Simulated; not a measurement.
# A frame of liquid (Cs,Rb)F from 1500 K (78 atoms): where an added charge goes, part 2 of 4

Does an extra electron or hole in a frame of liquid (Cs,Rb)F from 1500 K (78 atoms) stay spread out, or do the atoms trap it?

Kohn-Sham DFT, PBEsol, PAW (set soft_2), plane waves.

The cell: 20 Cs, 19 Rb and 39 F. The network of bonds at the start is that of the classical potential that made the cell. The ion parameters were fitted for water, not for melts. Sampling is at Γ alone, for a cell whose shortest periodic width is 14 Å. Spin–orbit coupling is left out.

So far. Step 2 (Single point at the start): The r.m.s. force at the start is 0.34 eV/Å. Step 3 (Relaxation): The relaxation converged after 26 steps, 11.2 eV below its start, with a largest force component of 0.060 eV/Å.

## Step 4: Single point at the relaxed geometry

One more single point at the end of the walk gives the fuller output and checks the residual forces.

The input, input.yaml:

```yaml
crystal:
  lattice:
    - [14.2889, 0.0, 0.0]
    - [0.0, 14.2889, 0.0]
    - [0.0, 0.0, 14.2889]
  atoms:
    - { symbol: Cs, position: [0.43926, 0.24829, 0.31155] }
    - { symbol: Cs, position: [0.49404, 0.10193, 0.53976] }
    - { symbol: Cs, position: [0.54219, 0.91442, 0.17893] }
    - { symbol: Cs, position: [0.93068, 0.02264, 0.61077] }
    - { symbol: Cs, position: [0.32675, 0.74451, 0.02314] }
    - { symbol: Cs, position: [0.24726, 0.47538, 0.16602] }
    [... 66 atom lines left out ...]
    - { symbol: F, position: [0.35559, 0.02333, 0.84532] }
    - { symbol: F, position: [0.82793, 0.16184, 0.70338] }
    - { symbol: F, position: [0.04794, 0.33159, 0.77604] }
    - { symbol: F, position: [0.38787, 0.4307, 0.2911] }
    - { symbol: F, position: [0.79597, 0.87065, 0.58409] }
    - { symbol: F, position: [0.35349, 0.90959, 0.12919] }
kpoints:
  mp_grid: { grid: [1, 1, 1] }
hamiltonian:
  xc: pbesol
scf:
  occupations: { method: fermi_dirac, width: 0.129 }
output:
  forces: true
  stress: true
  populations: true
  dos:
    method: { smearing: { sigma: 0.15 } }
    de: 0.1
    projected: { site_lists: { Cs: [Cs], F: [F], Rb: [Rb] } }
  eigenvalues: true
  write_density: true
  write_potential: true
  volumetric_format: npy
  elf: true
```

The run is started by

```sh
dft run input.yaml --threads 4 --pin off --max-ram 15872MiB --backend cpu --events-out ev --progress --plain --runs-dir out
```

Numbers of over 12 decimals in the logs are rounded to 6 here.

Output:

```text
[...]
Crystal: 78 atoms, lattice volume = 2917.403 Å³
Basis set: ecut = 420 eV, 57243 PW (Γ), exchange–correlation on 192×192×192 points (8 copies of the dense FFT grid, shifted against one another)
Bands: 398, of which v1, the nominal top of the filled ones, is band 312 counted from 1 (311 counted from 0)
Symmetry: 1 space group operations
[...]
k-points: 1
[...]
SCF iter   1: F=—  HF=-204144.291460 eV  |F-HF|=—  |Δ(HF+E_count)|=         —  Δρ=7.21e-3  dr2=1.05e0  ethr=1.77e-3  ⟨swp⟩=9.0  Hψ=2055  notcnv=0  defer=3
[...]
SCF iter   9: F=-204144.031733 eV  HF=-204144.031733 eV  |F-HF|=4.45e-9  |Δ(HF+E_count)|=   1.78e-8  Δρ=6.20e-7  dr2=8.91e-9  ethr=1.60e-11  ⟨swp⟩=8.0  Hψ=2358  notcnv=0
SCF 1 converged in 9 iterations: F = -204144.031733 eV  dr2 = 8.91e-9
[...]
WARN: The output density's exchange-correlation potential varies sharply where the density is thin. Do not read a vacuum level from v_tot or v_xc, or from such a field of the output density. On a cell that repeats whose density bears no net charge and no dipole along the vacuum's axis use v_es (v_loc + v_h of the components); [...]
SCF converged after 9 iterations
Free energy (F): -204144.031733 eV
[...]
Internal energy: -204144.031730 eV  (E = F + TS)
E sigma→0 (E₀):  -204144.031732 eV
Entropy (-TS):   -0.000003 eV (-0.000 meV/atom)
Fermi energy:    2.255421 eV
[...]
--- Forces (eV/Å), atoms counted from 1 ---
  atom   1  Cs     0.02097147    -0.00063335     0.00835556
  atom   2  Cs     0.00525155     0.00019772     0.00435108
  atom   3  Cs     0.00447057    -0.00864760     0.00282201
  atom   4  Cs    -0.00598115    -0.00129006     0.01011951
  atom   5  Cs     0.01092693    -0.00037112    -0.00075712
  atom   6  Cs     0.00756208    -0.00133228    -0.01886807
  atom   7  Cs     0.00523158     0.00527703     0.00170952
  atom   8  Cs     0.00837887    -0.00104036     0.00944049
  atom   9  Cs     0.00113092     0.01136469     0.01398885
  atom  10  Cs    -0.00837272    -0.01034527     0.00960999
  atom  11  Cs    -0.00712901    -0.00628303     0.00939669
  atom  12  Cs    -0.00382093    -0.00905044    -0.00806782
  atom  13  Cs    -0.00569712     0.01326925     0.00674701
  atom  14  Cs    -0.01968975    -0.00605857     0.00649408
[...]
atom  77  F      0.00678030    -0.00029323    -0.00157954
  atom  78  F      0.00012617     0.00128184     0.00780418
  max |Σ_I F_I| component: 2.18e-5 eV/Å
--- Stress (GPa, compression-positive) ---
       -0.658568      -0.028998       0.012132
       -0.028998      -0.730121      -0.021845
        0.012132      -0.021845      -0.494671
  P = ⅓ Tr σ = -0.6278 GPa (-6.278 kbar)
--- Band table (eV) ---
[...]
--- Löwdin populations: 78 sites ---
  site symbol       q [e]
     0     Cs      8.0757
     1     Cs      8.0646
     2     Cs      8.0678
[...]
77      F      7.7897
  spilling = 0.006773 (of n_electrons = 624.000000)
```

Wall time 54 s (4 threads of Arm Neoverse V1, shared host); peak memory 3.4 GiB; 3.5 min of CPU time.

The program notes that the exchange-correlation potential is rough where the density is thin.

The run gave:

- free energy: -204144.0317 eV
- free energy per atom: -2617.2312 eV/atom
- SCF cycles: 9
- pressure: -0.6278 GPa
- r.m.s. force component: 0.01072 eV/Å
- longest force: 0.0694 eV/Å
- Fermi energy: 2.255 eV
- gap (highest filled to lowest empty level): 4.119 eV
- spilling of the projection: 0.006773

Löwdin charges by element and coordination (they lack the spilled electrons, 0.054 e an atom on average):

```csv
element,coordination,atoms,mean charge (e),spread,least,most
Cs,all,20,0.925,0.008,0.909,0.942
Cs,4,13,0.926,0.0062,0.913,0.935
Cs,5,6,0.926,0.0109,0.909,0.942
Cs,6,1,0.917,0,0.917,0.917
F,all,39,-0.794,0.004,-0.806,-0.787
F,3,3,-0.802,0.0028,-0.806,-0.799
F,4,19,-0.795,0.0028,-0.799,-0.788
F,5,17,-0.791,0.0022,-0.795,-0.787
Rb,all,19,0.878,0.0133,0.858,0.915
Rb,3,2,0.907,0.0075,0.9,0.915
Rb,4,10,0.880,0.0049,0.873,0.889
Rb,5,6,0.867,0.0038,0.862,0.875
Rb,6,1,0.858,0,0.858,0.858
```

States in the cell by windows of 1 eV, zero at the Fermi level; the larger projections on atomic orbitals stand beside the total:

```csv
from (eV),to (eV),total,F p,Cs p,Rb p,Cs s,Rb s
-14,-12,0.0,0.0,0.0,0.0,0.0,0.0
-12,-11,1.8,0.0,0.0,1.8,0.0,0.0
-11,-10,81.1,1.3,0.3,79.0,0.1,0.1
-10,-9,31.0,0.5,0.1,30.2,0.1,0.1
-9,-8,34.5,1.2,32.7,0.2,0.2,0.1
-8,-7,85.4,2.6,81.6,0.4,0.3,0.2
-7,-6,0.1,0.0,0.1,0.0,0.0,0.0
-6,-4,0.0,0.0,0.0,0.0,0.0,0.0
-4,-3,36.0,34.2,0.2,0.2,0.2,0.5
-3,-2,197.6,187.5,3.6,1.4,0.9,0.7
-2,-1,0.4,0.4,0.0,0.0,0.0,0.0
-1,1,0.0,0.0,0.0,0.0,0.0,0.0
1,2,1.2,0.0,0.0,0.0,0.5,0.6
2,3,7.7,0.2,0.1,0.1,2.9,3.3
3,4,27.0,0.7,0.3,0.2,10.0,8.8
4,5,51.6,0.9,0.2,0.1,8.4,8.2
```

Between -26 and -14 eV lie 136 more states.

The levels nearest the highest filled one (over half full), pooled over k-points and spins:

```csv
level less the highest filled one (eV),occupation
-0.126,2
-0.0928,2
-0.0837,2
-0.0492,2
-0.0297,2
0,2
4.12,0
4.79,0
4.94,0
5.05,0
5.18,0
5.25,0
```

Valence density in the bc plane at fractional x = 0.531, with atoms of Cs and Rb and F within 0.2 Å of it. It is the smooth field of the valence electrons, not physical close to the nuclei.

Values in units of 1e0 e/Å³, 13 rows by 16 columns, each cell a mean:
```
0.0 0.0 0.1 3.3 4.2 0.1 0.2 0.2 0.1 0.0 0.0 0.0 0.0 0.0 0.0 0.0
0.0 0.0 0.0 0.2 0.2 0.0 0.0 0.2 0.3 0.1 0.0 0.1 0.0 0.0 0.0 0.0
0.0 0.0 0.0 0.1 0.0 0.0 0.0 0.1 0.5 0.3 0.1 1.8 1.6 0.1 0.0 0.0
0.0 0.0 0.4 3.6 0.5 0.0 0.0 0.3 1.8 1.4 0.2 2.7 2.4 0.1 0.0 0.0
0.0 0.1 0.4 2.8 0.4 0.0 0.0 0.1 0.6 0.4 0.0 0.0 0.0 0.1 1.8 0.6
0.3 0.9 0.7 0.1 0.1 0.1 0.0 0.0 0.2 0.2 0.0 0.1 0.2 0.2 4.3 1.2
0.2 0.8 0.5 0.1 0.9 0.3 0.0 0.1 0.2 0.2 0.0 0.2 0.2 0.0 0.1 0.0
0.0 0.1 0.0 0.1 0.5 0.2 0.0 0.0 0.0 0.0 0.0 0.0 0.3 0.1 0.0 0.0
0.0 0.0 0.0 0.1 0.2 0.0 0.0 0.0 0.0 0.0 0.0 0.2 2.6 1.0 0.0 0.0
0.0 0.1 0.1 0.1 0.1 0.0 0.0 0.0 0.0 0.0 0.1 0.1 0.2 0.2 0.4 0.3
0.2 2.8 3.5 0.1 0.0 0.0 0.0 0.0 0.0 0.0 0.0 0.0 0.0 0.5 0.8 0.9
0.1 0.5 0.6 0.0 0.0 0.0 0.0 0.0 0.0 0.0 0.0 0.1 0.1 0.2 0.6 0.4
0.0 0.0 0.0 0.3 0.3 0.0 0.1 0.1 0.0 0.0 0.0 0.1 0.1 0.0 0.0 0.0
```
Columns run along b (14.3 Å), rows up along c (14.3 Å). Atoms in or near the plane, at fractional coordinates: Cs at (0.91, 0.18), Rb at (0.54, 0.72), F at (0.91, 0.60), F at (0.74, 0.76), F at (0.21, 0.69), F at (0.12, 0.17), F at (0.25, 0.96).

ELF in the bc plane at fractional x = 0.531, with atoms of Cs and Rb and F within 0.2 Å of it. It is the smooth field of the valence electrons, not physical close to the nuclei.

Values, 13 rows by 16 columns, each cell a mean:
```
0.00 0.01 0.25 0.73 0.73 0.19 0.44 0.25 0.16 0.06 0.16 0.18 0.02 0.01 0.00 0.00
0.00 0.00 0.05 0.26 0.27 0.05 0.04 0.24 0.48 0.12 0.15 0.17 0.05 0.01 0.00 0.00
0.00 0.00 0.03 0.07 0.03 0.04 0.01 0.13 0.45 0.41 0.12 0.59 0.62 0.12 0.02 0.01
0.00 0.04 0.46 0.70 0.47 0.03 0.01 0.54 0.60 0.75 0.24 0.68 0.67 0.11 0.03 0.02
0.10 0.31 0.33 0.64 0.39 0.06 0.04 0.18 0.52 0.46 0.06 0.11 0.09 0.21 0.60 0.48
0.47 0.80 0.73 0.15 0.06 0.11 0.09 0.03 0.36 0.41 0.07 0.46 0.38 0.30 0.72 0.54
0.58 0.82 0.72 0.21 0.65 0.39 0.03 0.08 0.22 0.36 0.08 0.59 0.53 0.06 0.17 0.09
0.16 0.33 0.12 0.12 0.45 0.34 0.03 0.06 0.03 0.02 0.01 0.11 0.31 0.20 0.02 0.00
0.00 0.00 0.11 0.49 0.45 0.12 0.01 0.01 0.00 0.01 0.03 0.30 0.78 0.63 0.07 0.03
0.11 0.24 0.20 0.31 0.57 0.20 0.01 0.02 0.00 0.14 0.35 0.11 0.28 0.29 0.60 0.67
0.28 0.71 0.73 0.23 0.03 0.01 0.00 0.00 0.00 0.08 0.20 0.07 0.05 0.73 0.42 0.74
0.13 0.46 0.46 0.10 0.01 0.01 0.08 0.08 0.01 0.00 0.05 0.30 0.28 0.33 0.79 0.76
0.01 0.01 0.05 0.34 0.41 0.08 0.50 0.45 0.06 0.00 0.03 0.21 0.29 0.06 0.12 0.12
```
Columns run along b (14.3 Å), rows up along c (14.3 Å). Atoms in or near the plane, at fractional coordinates: Cs at (0.91, 0.18), Rb at (0.54, 0.72), F at (0.91, 0.60), F at (0.74, 0.76), F at (0.21, 0.69), F at (0.12, 0.17), F at (0.25, 0.96).

Between filled and empty levels lie 4.12 eV (at Γ alone); a semilocal functional tends to put such gaps too low. In a disordered cell it changes from sample to sample and from frame to frame. Mean Löwdin charges: Cs +0.93, F -0.79, Rb +0.88 e (they miss 0.68 % of the electrons, so they add up to more than the cell's charge).

## Step 5: An extra electron, atoms held

The electron count changes by one with the atoms held: a vertical process, on a uniform background, with spin and a narrow Fermi–Dirac smearing. Its energy against the neutral cell hangs on the program's zero of potential.

The input, input.yaml:

```yaml
crystal:
  lattice:
    - [14.2889, 0.0, 0.0]
    - [0.0, 14.2889, 0.0]
    - [0.0, 0.0, 14.2889]
  atoms:
    [... the 78 atom lines of step 4 ...]
total_charge: -1
kpoints:
  mp_grid: { grid: [1, 1, 1] }
hamiltonian:
  xc: pbesol
scf:
  occupations: { method: fermi_dirac, width: 0.01 }
  lower_state_search: "off"
output:
  forces: true
  stress: true
  populations: intrinsic
  dos:
    method: { smearing: { sigma: 0.1 } }
    de: 0.1
    projected: { site_lists: { Cs: [Cs], F: [F], Rb: [Rb] } }
  eigenvalues: true
  write_density: true
  write_potential: true
  volumetric_format: npy
magnetization:
  spin_polarized: true
  initial_magnetization: 1
```

Output:

```text
[...]
Crystal: 78 atoms, lattice volume = 2917.403 Å³
Basis set: ecut = 420 eV, 57243 PW (Γ), exchange–correlation on 192×192×192 points (8 copies of the dense FFT grid, shifted against one another)
Bands: 391, of which v1, the nominal top of the filled ones, is band 313 counted from 1 (312 counted from 0)
Symmetry: 1 space group operations
[...]
k-points: 1
[...]
Starting moments: Σ|m| = 1 μB on 78 of 78 sites
[...]
SCF iter   1: F=—  HF=-204295.488859 eV  |F-HF|=—  |Δ(HF+E_count)|=         —  Δρ=8.93e-2 (↑8.93e-2 ↓8.88e-2)  dr2=8.42e2  dr2_m=5.10e-3  M=1.000 μB ∫|m|=1.010 μB  β_m=1.00  ethr=3.10e-3  ⟨swp⟩=7.0  Hψ=3800  notcnv=0  defer=114
[...]
spin=Collinear: Resta preconditioning applied to the charge; magnetization (m = ρ↑ − ρ↓) channel mixes plain (no charge-response kernel on spin).
SCF iter   2: F=—  HF=-204147.850143 eV  |F-HF|=—  |Δ(HF+E_count)|=         —  Δρ=1.36e-2 (↑1.34e-2 ↓1.36e-2)  dr2=2.90e1  dr2_m=1.10e-3  M=0.890 μB ∫|m|=0.913 μB  β_m=0.30  ethr=3.10e-3  ⟨swp⟩=4.0  Hψ=1760  notcnv=0  defer=144
[...]
SCF iter   8: F=—  HF=-204139.914069 eV  |F-HF|=—  |Δ(HF+E_count)|=   5.34e-2  Δρ=1.85e-4 (↑1.49e-4 ↓1.85e-4)  dr2=3.48e-3  dr2_m=9.61e-5  M=0.717 μB ∫|m|=0.737 μB  β_m=0.30  ethr=5.50e-6  ⟨swp⟩=5.0  Hψ=1153  notcnv=0  defer=143
[...]
spin-set hold released at iteration 8 (site moments contracting): the magnetisation degrees of freedom join the quasi-Newton model from the next iteration; the mixer history was flushed
SCF iter   9: F=—  HF=-204139.916261 eV  |F-HF|=—  |Δ(HF+E_count)|=   2.19e-3  Δρ=1.06e-4 (↑9.70e-5 ↓1.06e-4)  dr2=2.03e-3  dr2_m=5.42e-5  M=0.708 μB ∫|m|=0.728 μB  β_m=0.57  ethr=5.56e-7  ⟨swp⟩=3.0  Hψ=1387  notcnv=0  defer=143
SCF iter  10: F=—  HF=-204139.920470 eV  |F-HF|=—  |Δ(HF+E_count)|=   4.21e-3  Δρ=6.87e-5 (↑6.07e-5 ↓6.87e-5)  dr2=8.76e-4  dr2_m=1.77e-5  M=0.616 μB ∫|m|=0.635 μB  β_m=0.64  ethr=3.24e-7  ⟨swp⟩=4.0  Hψ=1153  notcnv=0  defer=143
[...]
SCF iter  17: F=—  HF=-204139.925914 eV  |F-HF|=—  |Δ(HF+E_count)|=   4.64e-7  Δρ=1.06e-6 (↑1.04e-6 ↓1.06e-6)  dr2=1.08e-7  dr2_m=2.62e-10  M=0.556 μB ∫|m|=0.570 μB  β_m=0.76  ethr=1.60e-11  ⟨swp⟩=22.5  Hψ=7540  notcnv=0
SCF iter  18: F=-204139.925914 eV  HF=-204139.925914 eV  |F-HF|=1.80e-9  |Δ(HF+E_count)|=   6.75e-9  Δρ=5.36e-7 (↑5.36e-7 ↓5.36e-7)  dr2=3.49e-8  dr2_m=8.17e-11  M=0.556 μB ∫|m|=0.570 μB  ethr=1.60e-11  ⟨swp⟩=8.5  Hψ=4905  notcnv=0
SCF 1 converged in 18 iterations: F = -204139.925914 eV  dr2 = 3.49e-8
[...]
WARN: The input density's exchange-correlation potential varies sharply where the density is thin. Do not read a vacuum level from v_tot or v_xc, or from such a field of the output density. On a cell that repeats whose density bears no net charge and no dipole along the vacuum's axis use v_es (v_loc + v_h of the components); [...]
SCF converged after 18 iterations
Magnetization: 0.5560 μB (312.7780 up, 312.2220 down)
Absolute magnetization: 0.5710 μB (∫|ρ↑−ρ↓|, with the PAW one-centre terms)
[...]
Per-site moments (μB) at R_I (Å): [(0.000391133, 1.123494), (0.000574432, 1.136875), (0.000423147, 1.150573), (0.000353809, 1.156682), (0.000464404, 1.156318), [...]
Free energy (F): -204139.925914 eV
[...]
Internal energy: -204139.915326 eV  (E = F + TS)
E sigma→0 (E₀):  -204139.920620 eV
Entropy (-TS):   -0.010588 eV (-0.136 meV/atom)
Fermi energy:    4.033060 eV
[...]
Σ components = -204139.925914   (vs F -204139.925914, Δ=0.00e0)
--- Forces (eV/Å), atoms counted from 1 ---
  atom   1  Cs     0.07515226    -0.01036303     0.00374598
  atom   2  Cs     0.02164132    -0.02623943    -0.00017980
  atom   3  Cs     0.04261079     0.03426843     0.00128299
  atom   4  Cs    -0.02813879     0.03444929    -0.01439342
[...]
atom  78  F     -0.02479442    -0.00525798     0.00969554
  max |Σ_I F_I| component: 3.98e-5 eV/Å
--- Stress (GPa, compression-positive) ---
       -0.788816      -0.034588       0.008461
       -0.034588      -0.862410      -0.029358
        0.008461      -0.029358      -0.629230
  P = ⅓ Tr σ = -0.7602 GPa (-7.602 kbar)
--- Band table (eV) ---
[...]
--- intrinsic populations: 78 sites ---
  site symbol       q [e]    m [muB]
     0     Cs      8.1092     0.0148
     1     Cs      8.1068     0.0190
     2     Cs      8.1075     0.0179
[...]
77      F      7.8928     0.0006
  spilling = 0.000000 (of n_electrons = 625.000000)
```

Run time: 2.3 min. Hardware: 4 threads; peak memory 5.7 GiB; 9.3 min of CPU time.

An extra electron, atoms held: the energy stands 4.11 eV above that of the reference, with a moment of 0.56 μB. An odd electron should give 1 μB; this run ended with the carrier shared between both spins.

The levels nearest the highest filled one (over half full), pooled over k-points and spins:

```csv
level less the highest filled one (eV),occupation
-4.04,1
-4.00,1
-4.00,1
0,0.778
0.0251,0.222
0.601,0
0.663,0
0.796,0
```

(Part 2 of 4 ends here.)

[Logs are printed without paths, hosts, clocks, repeated set-up lines and the standing remarks that a program may print on its own settings, such as how far it seeks lower states.]

[Hosts, paths, dates, database ids (printed as entryN), source tags and the programs' standing remarks are cut or masked in the printed files.]
